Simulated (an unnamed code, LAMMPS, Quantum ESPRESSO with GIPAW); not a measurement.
# From local structure to NMR parameters in Si6B8CaO25

The model is a borosilicate glass of 40 atoms, Si6B8CaO25, relaxed by DFT.

```xyz
40
Lattice="7.9203 0.1447 -0.4550 0.1447 7.3230 0.0646 -0.4550 0.0646 8.6445" Properties=species:S:1:pos:R:3 pbc="T T T"
Si    2.5677    1.1447    0.8425
Si    6.0943    5.7188    4.5871
Si    5.5690    7.3373    0.6572
Si    0.6961    2.6608    7.0006
Si    4.7327    4.3613    0.5971
Si    3.4038    6.8230    5.2884
B     6.9810    0.5932    2.9174
B     1.0422    0.9503    4.6164
B     4.2413    2.1802    5.3386
B     3.7731    2.7304    2.7486
B     2.4145    4.8381    7.1751
B     1.0746    6.1167    0.9421
B     6.8737    6.5080    7.2955
B     5.7598    3.2527    7.1293
Ca   -0.3945    3.5197    2.6043
O     0.1379    1.3164    3.5882
O     4.0899    0.8929    0.3051
O     0.6063    5.2115    1.7745
O     4.0158    2.6896    4.0878
O     4.4521    5.9590    4.4025
O     6.0183    3.7191   -0.2321
O     2.6830    2.0855    2.2056
O     6.4232    5.8459    6.1944
O     1.4429    4.0635    6.5925
O     4.0013    0.8863    5.6988
O     5.2019    5.8224    1.1400
O     1.0484    1.6381    5.7856
O     1.2508    2.0390    8.3940
O     5.9932    7.3608    7.9561
O     6.8204    7.0773    3.9768
O     2.0164    7.0833    1.3222
O     4.6738    3.0521    6.3246
O     2.9517    5.9518    6.5921
O     4.6438    3.4424    1.9428
O     6.6553    4.4052    3.9332
O     2.8950    4.4513    8.4191
O     6.2743    0.8063    1.7583
O     0.2248    6.2211    8.2163
O     1.9183   -0.0651    4.3730
O     7.0148    2.9313    6.7190
```

Atoms are numbered through the whole cell, in this order.

| atom | surroundings | further | mean bond (Å) | bridge angle (°) |
| --- | --- | --- | --- | --- |
| Si1 | Q4 | next 2 B, 2 Si | 1.630 | 145 |
| Si2 | Q3 | next 2 B, 1 Si | 1.636 | 146 |
| Si3 | Q4 | next 2 B, 2 Si | 1.627 | 142 |
| Si4 | Q4 | next 3 B, 1 Si | 1.627 | 157 |
| Si5 | Q4 | next 3 B, 1 Si | 1.632 | 140 |
| Si6 | Q4 | next 3 B, 1 Si | 1.636 | 139 |
| Ca15 | Ca[5] | - | 2.488 | - |

**Question.** What NMR parameters does DFT with PBE give for these sites (GIPAW shieldings, PAW field gradients)?

Shifts follow from reference lines fitted to measured solids with this functional and these files. 29Si: δ = (307.6 − σ) / 1.246, zero at TMS, fitted to 11 measured sites in Al2Si2O5(OH)4, Al2SiO5, BaSiO3, Li2Si2O5, LiAlSi2O6, Mg3Si4O10(OH)2, Na2Si2O5, SiO2 and SrLi2SiO4 and others, with a scatter of 1.4 ppm (standard error over the points kept). Those crystals were relaxed in atoms and cell by the unnamed code on the PAW set used for this model (soft_1). The σ that goes into the line is σ_iso plus the shape term of a spherical sample, 7.4 ppm here. No line is used for 43Ca: fewer than four measured compounds were at hand. The silicon line rests on four-coordinate oxides alone. Of the shifts, some of 29Si (fitted from -108.5 to -68 ppm) lie beyond the fitted range, where the error can exceed the scatter.

σ_iso holds no macroscopic shape term. C_Q is for 43Ca.

| atom | σ_iso (ppm) | span (ppm) | δ_iso (ppm) | C_Q (MHz) | η_Q |
| --- | --- | --- | --- | --- | --- |
| Si1 | 433.8 | 41.1 | -107.3 | - | - |
| Si2 | 433.9 | 142.5 | -107.3 | - | - |
| Si3 | 433.7 | 31.5 | -107.2 | - | - |
| Si4 | 448.6 | 17.2 | -119.1 | - | - |
| Si5 | 427.0 | 31.5 | -101.8 | - | - |
| Si6 | 427.4 | 43.9 | -102.1 | - | - |
| Ca15 | 1108 | 184 | - | -6.16 | 0.84 |

The mean 29Si shift doesn't fall clearly at every step from Q3 to Q4 here (-0.2 ppm per bridge), as the usual order would have it; the next neighbours differ from site to site, which moves the shift too. Over the 5 sites of class Q4, δ_iso falls with the mean bridging angle, by 0.96 ppm for each degree (correlation -0.98; few points, so a rough guide). The shares of structural units belong to this one small cell, cooled at 10 K/ps, and are not those of a real glass; strain and the lack of motion tend to raise C_Q of tetrahedral and modifier sites. The response used a single k-point, (¼, ¼, ¼). In tests on three oxide cells of about 25 atoms that left errors of 1 to 3.5 ppm on Si and Al, under 1 ppm on B, Li and H and 5 to 12 ppm on O (r.m.s., against a shifted 2×2×2 mesh); other nuclei were not tested. Spans missed by up to 10 ppm on Si and Al and by tens of ppm on O, so none are given for anions.

Measured cost of this study's runs, whether or not they are used above (PBE, CaSi6B8O25, 40 atoms), on shared hosts:

| program | run | k-mesh | cutoff | hardware | wall time |
| --- | --- | --- | --- | --- | --- |
| unnamed code | SCF and fields at the nuclei | 2×2×2 | 420 eV | 4 threads of Arm Neoverse V2 | 18 s |

Each time is that of one step. Some steps read the files of earlier runs, which need not all be listed here.

[Logs are printed without paths, hosts, clocks, repeated set-up lines and the standing remarks that a program may print on its own settings, such as how far it seeks lower states.]

[Hosts, paths, dates, database ids (printed as entryN), source tags and the programs' standing remarks are cut or masked in the printed files.]

[Where a shifted k mesh is named, it is that of the shielding runs; field gradients and relaxations by the unnamed code can have run on the unshifted mesh.]

[This study's Quantum ESPRESSO runs used a patched development version (8.0dev).]
